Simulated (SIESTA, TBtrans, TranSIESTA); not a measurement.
# 7 atomic layers of Ge(001) between NiSi2(001) leads (relaxed at zero bias, lead layers held): electron transport

A study of how the conductance of 7 atomic layers of Ge(001) between NiSi2(001) leads (relaxed at zero bias, lead layers held) changes with the level of theory. The current runs along the third cell vector; the first and last atoms are layers of the leads.

Calculated with SIESTA 5.4.2, TranSIESTA 5.4.2 and TBtrans 5.4.2; PBE, numerical atomic orbitals (DZP), PseudoDojo norm-conserving files converted to PSML; other levels are named step by step, in the first sound run; inputs show where later runs differ.

### Step 1. The starting structure

The cell holds 45 atoms: 12 Ni, 26 Si and 7 Ge. Cell: a = 3.847 Å, b = 3.847 Å, c = 44.632 Å, α = 90.0°, β = 90.0°, γ = 90.0°. Regions: left electrode layer, 12 atoms (4 Ni and 8 Si); scattering region, 21 atoms (4 Ni, 10 Si and 7 Ge); right electrode layer, 12 atoms (4 Ni and 8 Si). The structure's axis is c.

### Step 2. Relaxation with the leads held

Contact distances set the coupling to the leads, so they are relaxed before any transport step; the lead layers are held so that they stay copies of the electrode cell.

File RELAX.fdf:

```
SystemLabel RELAX
NumberOfAtoms 45
NumberOfSpecies 3
%block ChemicalSpeciesLabel
  1 28 Ni
  2 14 Si
  3 32 Ge
%endblock ChemicalSpeciesLabel
LatticeConstant 1.0 Ang
%block LatticeVectors
  3.846661 0.000000 0.000000
  0.000000 3.846661 0.000000
  0.000000 0.000000 44.632000
%endblock LatticeVectors
AtomicCoordinatesFormat Ang
%block AtomicCoordinatesAndAtomicSpecies
  0.000000 0.000000 0.680000 1
  1.923330 0.000000 2.040000 2
  0.000000 1.923330 2.040000 2
  1.923330 1.923330 3.400000 1
  1.923330 0.000000 4.760000 2
  0.000000 1.923330 4.760000 2
  0.000000 0.000000 6.120000 1
  1.923330 0.000000 7.480000 2
  0.000000 1.923330 7.480000 2
  1.923330 1.923330 8.840000 1
  1.923330 0.000000 10.200000 2
  0.000000 1.923330 10.200000 2
  0.000000 0.000000 11.560000 1
  1.923330 0.000000 12.920000 2
  0.000000 1.923330 12.920000 2
  1.923330 1.923330 14.280000 1
  1.923330 0.000000 15.640000 2
  0.000000 1.923330 15.640000 2
  0.000000 0.000000 17.100000 3
  1.923330 0.000000 18.612000 3
  1.923330 1.923330 20.124000 3
  0.000000 1.923330 21.636000 3
  0.000000 0.000000 23.148000 3
  1.923330 0.000000 24.660000 3
  1.923330 1.923330 26.172000 3
  1.923330 0.000000 27.632000 2
  0.000000 1.923330 27.632000 2
  0.000000 0.000000 28.992000 1
  1.923330 0.000000 30.352000 2
  0.000000 1.923330 30.352000 2
  1.923330 1.923330 31.712000 1
  1.923330 0.000000 33.072000 2
  0.000000 1.923330 33.072000 2
  0.000000 0.000000 34.432000 1
  1.923330 0.000000 35.792000 2
  0.000000 1.923330 35.792000 2
  1.923330 1.923330 37.152000 1
  1.923330 0.000000 38.512000 2
  0.000000 1.923330 38.512000 2
  0.000000 0.000000 39.872000 1
  1.923330 0.000000 41.232000 2
  0.000000 1.923330 41.232000 2
  1.923330 1.923330 42.592000 1
  1.923330 0.000000 43.952000 2
  0.000000 1.923330 43.952000 2
%endblock AtomicCoordinatesAndAtomicSpecies
XC.Functional GGA
XC.Authors PBE
PAO.BasisSize DZP
PAO.EnergyShift 0.01 Ry
PAO.SplitNorm 0.15
Mesh.Cutoff 250 Ry
ElectronicTemperature 800 K
Spin non-polarized
MaxSCFIterations 70
SCF.MustConverge true
SCF.DM.Tolerance 0.001
SCF.H.Tolerance 0.01 eV
SCF.Mixer.Method Pulay
SCF.Mixer.Weight 0.05
SCF.Mixer.History 10
WriteMullikenPop 1
%block kgrid.MonkhorstPack
  5 0 0 0.0
  0 5 0 0.0
  0 0 1 0.0
%endblock kgrid.MonkhorstPack
MD.TypeOfRun Broyden
MD.Steps 16
MD.MaxForceTol 0.08 eV/Ang
MD.MaxDispl 0.15 Ang
Geometry.Must.Converge false
WriteForces true
WriteMDXmol true
%block Geometry.Constraints
  atom [1 -- 12]
  atom [34 -- 45]
%endblock Geometry.Constraints
```

Run with:

```bash
OMP_NUM_THREADS=1 mpirun -n 8 siesta RELAX.fdf > relax.out
```

The log of the run:

```text
[set-up: chosen lines alone; mixer, timer, moment and ruler lines and repeats of a warning are left out throughout]
                           *  WELCOME TO SIESTA  *
reinit: Reading from file RELAX.fdf
reinit: System Label: RELAX
Semicore shell(s) with  8 electrons included in the valence for Ni
Semicore shell(s) with 10 electrons included in the valence for Ge
%block PAO.Basis                 # Define Basis set
# WARNING: This information might be incomplete!
Ni                    5                    # Species label, number of l-shells
 n=3   0   1                         # n, l, Nzeta
   2.208
   1.000
 n=4   0   2                         # n, l, Nzeta
   6.167      4.453
   1.000      1.000
 n=3   1   1                         # n, l, Nzeta
   2.442
   1.000
 n=4   1   1                         # n, l, Nzeta
   6.167
   1.000
 n=3   2   2                         # n, l, Nzeta
   3.774      2.322
   1.000      1.000
Si                    2                    # Species label, number of l-shells
 n=3   0   2                         # n, l, Nzeta
   5.392      3.847
   1.000      1.000
 n=3   1   2 P   1                   # n, l, Nzeta, Polarization, NzetaPol
   6.844      4.952
   1.000      1.000
Ge                    4                    # Species label, number of l-shells
 n=4   0   2                         # n, l, Nzeta
   5.264      3.748
   1.000      1.000
 n=4   1   2                         # n, l, Nzeta
   6.996      5.083
   1.000      1.000
 n=3   2   1                         # n, l, Nzeta
   2.782
   1.000
 n=4   2   1                         # n, l, Nzeta
   6.996
   1.000
%endblock PAO.Basis
siesta: System type = bulk
initatomlists: Number of atoms, orbitals, and projectors:     45   692   810
redata: Spin configuration                          = none
redata: Mesh Cutoff                                 =   250.0000 Ry
redata: Max. number of SCF Iter                     =       70
Total number of electrons:   418.000000
siesta: k-grid: Number of k-points = 13
  [ 1 -- 12 ]
  [ 34 -- 45 ]
                        Begin Broyden opt. move =      0
Attempting to read DM from file... Failed...
InitMesh: MESH = 40 x 40 x 432 = 691200
InitMesh: Mesh cutoff (required, used) =   250.000   258.927 Ry
[...]
iscf     Eharris(eV)        E_KS(eV)     FreeEng(eV)     dDmax    Ef(eV) dHmax(eV)
   scf:    1   -73167.935484   -74292.895924   -74293.070251  1.599823 -2.482271 88.866658
   scf:    2   -54952.143693   -68487.028931   -68487.288310  0.636451 -3.441962598.338019
   scf:    3   -73795.480567   -74635.459829   -74635.671606  0.688120 -3.034106 71.280736
   scf:    4   -74760.885960   -74717.383946   -74717.538848  0.145745 -3.064919 25.673936
   scf:    5   -74764.496978   -74766.193085   -74766.398845  0.119142 -3.504564 22.486323
   scf:    6   -74777.345974   -74772.949170   -74773.160455  0.031574 -3.596593 16.718192
   scf:    7   -74778.573007   -74778.164547   -74778.374527  0.022247 -3.623171  2.750403
   scf:    8   -74777.993108   -74778.156133   -74778.365724  0.004988 -3.624594  2.867999
   scf:    9   -74778.038919   -74778.170249   -74778.379031  0.008221 -3.625608  3.243373
   scf:   10   -74778.439814   -74778.546335   -74778.757547  0.035308 -3.631424  2.140027
   scf:   11   -74778.257787   -74778.521184   -74778.740260  0.033585 -3.670936  3.645885
   scf:   12   -74778.663582   -74778.614316   -74778.831723  0.005277 -3.660294  3.097219
[... 140 or more further cycles, with the geometry moves between them ...]
   scf:   15   -74779.747362   -74779.747360   -74779.994255  0.000292 -3.676494  0.009483
SCF Convergence by DM+H criterion
max |DM_out - DM_in|         :     0.0002917865
max |H_out - H_in|      (eV) :     0.0094829901
SCF cycle converged after 15 iterations
[...]
siesta: E_KS(eV) =           -74779.7474
[...]
Max    0.087467    constrained
[...]
[... cut ...]
[...]
scf:    2   775607.914271   208385.654222   208385.372868  4.341972 -3.208133**********
   scf:    3   -75209.608220   -74778.258465   -74778.509487  4.340605 -3.684683  9.495007
   scf:    4   -74778.131479   -74779.316070   -74779.563322  0.018974 -3.678962  5.354410
   scf:    5   -74779.711993   -74779.664427   -74779.911365  0.006848 -3.678031  2.377791
   scf:    6   -74779.756568   -74779.727963   -74779.974940  0.003366 -3.677786  1.093643
   scf:    7   -74779.754300   -74779.745489   -74779.992438  0.000911 -3.677907  0.373385
   scf:    8   -74779.747857   -74779.748420   -74779.995230  0.000881 -3.677521  0.089428
   scf:    9   -74779.748036   -74779.748470   -74779.995293  0.000187 -3.677329  0.096321
   scf:   10   -74779.748710   -74779.748614   -74779.995424  0.000149 -3.677228  0.048649
   scf:   11   -74779.748687   -74779.748664   -74779.995464  0.000077 -3.677184  0.007881
SCF Convergence by DM+H criterion
max |DM_out - DM_in|         :     0.0000770523
max |H_out - H_in|      (eV) :     0.0078810419
SCF cycle converged after 11 iterations
[...]
siesta: E_KS(eV) =           -74779.7487
[...]
Max    0.072679    constrained
[...]
outcoor: Relaxed atomic coordinates (Ang):
[...]
siesta: Final energy (eV):
siesta:  Band Struct. =  -11736.735598
siesta:       Kinetic =   39724.854765
siesta:       Hartree =   30288.153644
siesta:         Edftu =       0.000000
siesta:       Eso     =       0.000000
siesta:    Ext. field =       0.000000
siesta:         Exch. =  -11561.164900
siesta:         Corr. =    -728.628903
siesta:     Bulk bias =       0.000000
siesta:   Exch.-corr. =  -12289.793803
siesta:  Ion-electron = -100813.354942
siesta:       Ion-ion =  -31689.608329
siesta:       Ekinion =       0.000000
siesta: D3 dispersion =       0.000000
siesta:         Total =  -74779.748664
siesta:         Fermi =      -3.677184
[...]
WARNING: BASIS_ENTHALPY and BASIS_HARRIS_ENTHALPY files are deprecated. They will be removed in future releases.
[...]
Job completed
Job completed
```

Wall time 18 min (8 MPI ranks of Arm Neoverse V2, shared host); peak memory 2.1 GiB.

Step by step:

| step | energy less that of the first step (eV) |
| --- | --- |
| 1 | 0.0000 |
| 2 | -0.3523 |
| 4 | -0.8099 |
| 5 | -0.8757 |
| 6 | -0.8988 |
| 8 | -0.9312 |
| 9 | -0.9385 |
| 10 | -0.9500 |
| 12 | -0.9699 |
| 13 | -0.9757 |

The atoms that moved most (Å):

| atom | dx | dy | dz | length |
| --- | --- | --- | --- | --- |
| Si26 | 0.000 | 0.000 | 0.324 | 0.324 |
| Si17 | 0.000 | 0.000 | -0.296 | 0.296 |
| Ni28 | 0.000 | 0.000 | 0.198 | 0.198 |
| Si30 | 0.000 | 0.000 | 0.173 | 0.173 |
| Si29 | 0.000 | 0.000 | 0.171 | 0.171 |
| Si27 | 0.000 | 0.000 | 0.159 | 0.159 |
| Ni16 | 0.000 | 0.000 | -0.159 | 0.159 |
| Si18 | 0.000 | 0.000 | -0.133 | 0.133 |

Numbers from this step:

| Item | Value |
| --- | --- |
| free energy | -74779.9955 eV |
| Fermi energy | -3.677 eV |
| orbitals | 692 |
| largest force component on a free atom | 0.07268 eV/Å |
| geometry steps | 14 |

The path lists 10 of the run's 14 geometries, picked evenly, with step numbers rebuilt afterwards that can be off by one. From the first geometry to the last the energy changes by -0.977 eV.

### Step 3. One principal layer of the lead

This step: PBE, numerical atomic orbitals (DZP), PseudoDojo norm-conserving files converted to PSML; periodic bulk run (SIESTA 5.4.2).

System of this step: principal layer of the lead. It takes space group Fm-3m (No. 225, cubic). Conventional cell: a = 5.440 Å, b = 5.440 Å, c = 5.440 Å, α = 90.00°, β = 90.00°, γ = 90.00°. Nearest to Ni lie 8 Si at 2.36 Å. Si has 4 Ni at 2.36 Å nearest. Farther neighbours are not listed.

First the electrode alone: a periodic run of one principal layer, saved for the self-energies. Its Fermi level is the reference for all that follows.

File ELEC.fdf:

```
SystemLabel ELEC
NumberOfAtoms 12
NumberOfSpecies 3
%block ChemicalSpeciesLabel
  1 28 Ni
  2 14 Si
  3 32 Ge
%endblock ChemicalSpeciesLabel
LatticeConstant 1.0 Ang
%block LatticeVectors
  3.846661 0.000000 0.000000
  0.000000 3.846661 0.000000
  0.000000 0.000000 10.880000
%endblock LatticeVectors
AtomicCoordinatesFormat Ang
%block AtomicCoordinatesAndAtomicSpecies
  0.000000 0.000000 0.680000 1
  1.923330 0.000000 2.040000 2
  0.000000 1.923330 2.040000 2
  1.923330 1.923330 3.400000 1
  1.923330 0.000000 4.760000 2
  0.000000 1.923330 4.760000 2
  0.000000 0.000000 6.120000 1
  1.923330 0.000000 7.480000 2
  0.000000 1.923330 7.480000 2
  1.923330 1.923330 8.840000 1
  1.923330 0.000000 10.200000 2
  0.000000 1.923330 10.200000 2
%endblock AtomicCoordinatesAndAtomicSpecies
XC.Functional GGA
XC.Authors PBE
PAO.BasisSize DZP
PAO.EnergyShift 0.01 Ry
PAO.SplitNorm 0.15
Mesh.Cutoff 300 Ry
ElectronicTemperature 300 K
Spin non-polarized
MaxSCFIterations 200
SCF.MustConverge true
SCF.DM.Tolerance 0.0001
SCF.H.Tolerance 0.001 eV
SCF.Mixer.Method Pulay
SCF.Mixer.Weight 0.05
SCF.Mixer.History 10
WriteMullikenPop 1
%block kgrid.MonkhorstPack
  8 0 0 0.0
  0 8 0 0.0
  0 0 10 0.0
%endblock kgrid.MonkhorstPack
Diag.ParallelOverK true
TS.HS.Save true
TS.DE.Save true
```

Run with:

```bash
OMP_NUM_THREADS=1 mpirun -n 8 siesta ELEC.fdf > dzp.lead.out
```

The log of the run:

```text
[set-up: chosen lines alone; mixer, timer, moment and ruler lines and repeats of a warning are left out throughout]
                           *  WELCOME TO SIESTA  *
reinit: Reading from file ELEC.fdf
reinit: System Label: ELEC
Semicore shell(s) with  8 electrons included in the valence for Ni
Semicore shell(s) with 10 electrons included in the valence for Ge
%block PAO.Basis                 # Define Basis set
# WARNING: This information might be incomplete!
Ni                    5                    # Species label, number of l-shells
 n=3   0   1                         # n, l, Nzeta
   2.208
   1.000
 n=4   0   2                         # n, l, Nzeta
   6.167      4.453
   1.000      1.000
 n=3   1   1                         # n, l, Nzeta
   2.442
   1.000
 n=4   1   1                         # n, l, Nzeta
   6.167
   1.000
 n=3   2   2                         # n, l, Nzeta
   3.774      2.322
   1.000      1.000
Si                    2                    # Species label, number of l-shells
 n=3   0   2                         # n, l, Nzeta
   5.392      3.847
   1.000      1.000
 n=3   1   2 P   1                   # n, l, Nzeta, Polarization, NzetaPol
   6.844      4.952
   1.000      1.000
Ge                    4                    # Species label, number of l-shells
 n=4   0   2                         # n, l, Nzeta
   5.264      3.748
   1.000      1.000
 n=4   1   2                         # n, l, Nzeta
   6.996      5.083
   1.000      1.000
 n=3   2   1                         # n, l, Nzeta
   2.782
   1.000
 n=4   2   1                         # n, l, Nzeta
   6.996
   1.000
%endblock PAO.Basis
siesta: System type = bulk
initatomlists: Number of atoms, orbitals, and projectors:     12   180   216
redata: Spin configuration                          = none
redata: Mesh Cutoff                                 =   300.0000 Ry
redata: Max. number of SCF Iter                     =      200
Total number of electrons:   104.000000
siesta: k-grid: Number of k-points = 360
Attempting to read DM from file... Failed...
InitMesh: MESH = 48 x 48 x 120 = 276480
InitMesh: Mesh cutoff (required, used) =   300.000   336.207 Ry
[...]
iscf     Eharris(eV)        E_KS(eV)     FreeEng(eV)     dDmax    Ef(eV) dHmax(eV)
   scf:    1   -18776.787961   -19062.404570   -19062.408566  1.594863 -2.193035 38.087228
   scf:    2   -19206.601953   -19144.824818   -19144.829994  0.200160 -2.546820 21.699972
   scf:    3   -19192.461924   -19181.988329   -19181.996580  0.188252 -3.580093  2.676220
   scf:    4   -19171.288802   -19179.155459   -19179.161689  0.094668 -3.903076  6.006114
   scf:    5   -19183.949341   -19182.151207   -19182.159273  0.053132 -3.775072  2.206729
   scf:    6   -19182.111905   -19182.498151   -19182.507040  0.020708 -3.658124  0.939340
   scf:    7   -19181.458550   -19182.270517   -19182.278720  0.018100 -3.761577  1.890358
   scf:    8   -19182.614906   -19182.573934   -19182.582478  0.012576 -3.691034  0.006246
   scf:    9   -19182.572880   -19182.573544   -19182.582098  0.000415 -3.688796  0.067383
   scf:   10   -19182.573803   -19182.573921   -19182.582462  0.000557 -3.691903  0.015066
mix: Pulay -- inversion failed, > SVD [rank/size] 5 / 9
   scf:   11   -19182.573930   -19182.573937   -19182.582481  0.000116 -3.691266  0.002415
   scf:   12   -19182.573938   -19182.573938   -19182.582481  0.000008 -3.691308  0.001265
   scf:   13   -19182.573938   -19182.573938   -19182.582481  0.000009 -3.691355  0.000034
SCF Convergence by DM+H criterion
max |DM_out - DM_in|         :     0.0000085962
max |H_out - H_in|      (eV) :     0.0000344679
SCF cycle converged after 13 iterations
[...]
siesta: E_KS(eV) =           -19182.5739
[...]
Max    0.000005    constrained
[...]
siesta: Final energy (eV):
siesta:  Band Struct. =   -3128.721394
siesta:       Kinetic =    8946.092930
siesta:       Hartree =    7854.725209
siesta:         Edftu =       0.000000
siesta:       Eso     =       0.000000
siesta:    Ext. field =       0.000000
siesta:         Exch. =   -2513.757835
siesta:         Corr. =    -165.697253
siesta:     Bulk bias =       0.000000
siesta:   Exch.-corr. =   -2679.455088
siesta:  Ion-electron =  -25000.935982
siesta:       Ion-ion =   -8303.001007
siesta:       Ekinion =       0.000000
siesta: D3 dispersion =       0.000000
siesta:         Total =  -19182.573938
siesta:         Fermi =      -3.691355
[...]
WARNING: BASIS_ENTHALPY and BASIS_HARRIS_ENTHALPY files are deprecated. They will be removed in future releases.
[...]
Mulliken Atomic Populations:
Atom #   charge [q] valence [e]  Species
     1     0.340385   17.659615  Ni
     2    -0.170192    4.170192  Si
     3    -0.170192    4.170192  Si
     4     0.340384   17.659616  Ni
     5    -0.170192    4.170192  Si
     6    -0.170192    4.170192  Si
     7     0.340385   17.659615  Ni
     8    -0.170192    4.170192  Si
     9    -0.170192    4.170192  Si
    10     0.340384   17.659616  Ni
    11    -0.170192    4.170192  Si
    12    -0.170192    4.170192  Si
--------------------
 Total    -0.000000
[...]
Job completed
Job completed
```

Wall time 26 s (8 MPI ranks); peak memory 1.8 GiB.

Numbers from this step:

```yaml
free_energy: -19182.5825 eV
fermi_energy: -3.691 eV
orbitals: 180
largest_coupling_past_the_next_principal_layer: 0 eV
```

SIESTA lists orbital radii in bohr. The longest on the lead's atoms, 6.84 bohr, is 3.62 Å, so two such orbitals overlap up to 7.24 Å; the nearest atoms of layers two apart are 12.39 Å apart. The projectors of the pseudopotentials let the Hamiltonian reach a little farther than the overlap.

A principal layer may touch only the next one. The stored Hamiltonian has no element past the next layer.

(Continued in part 2 of 4.)

[Logs are printed without paths, hosts, clocks, repeated set-up lines and the standing remarks that a program may print on its own settings, such as how far it seeks lower states.]

[Hosts, paths, dates, database ids (printed as entryN), source tags and the programs' standing remarks are cut or masked in the printed files.]

[The hand estimate by Mott's formula is printed only where it lies within 25 % of the full integral.]
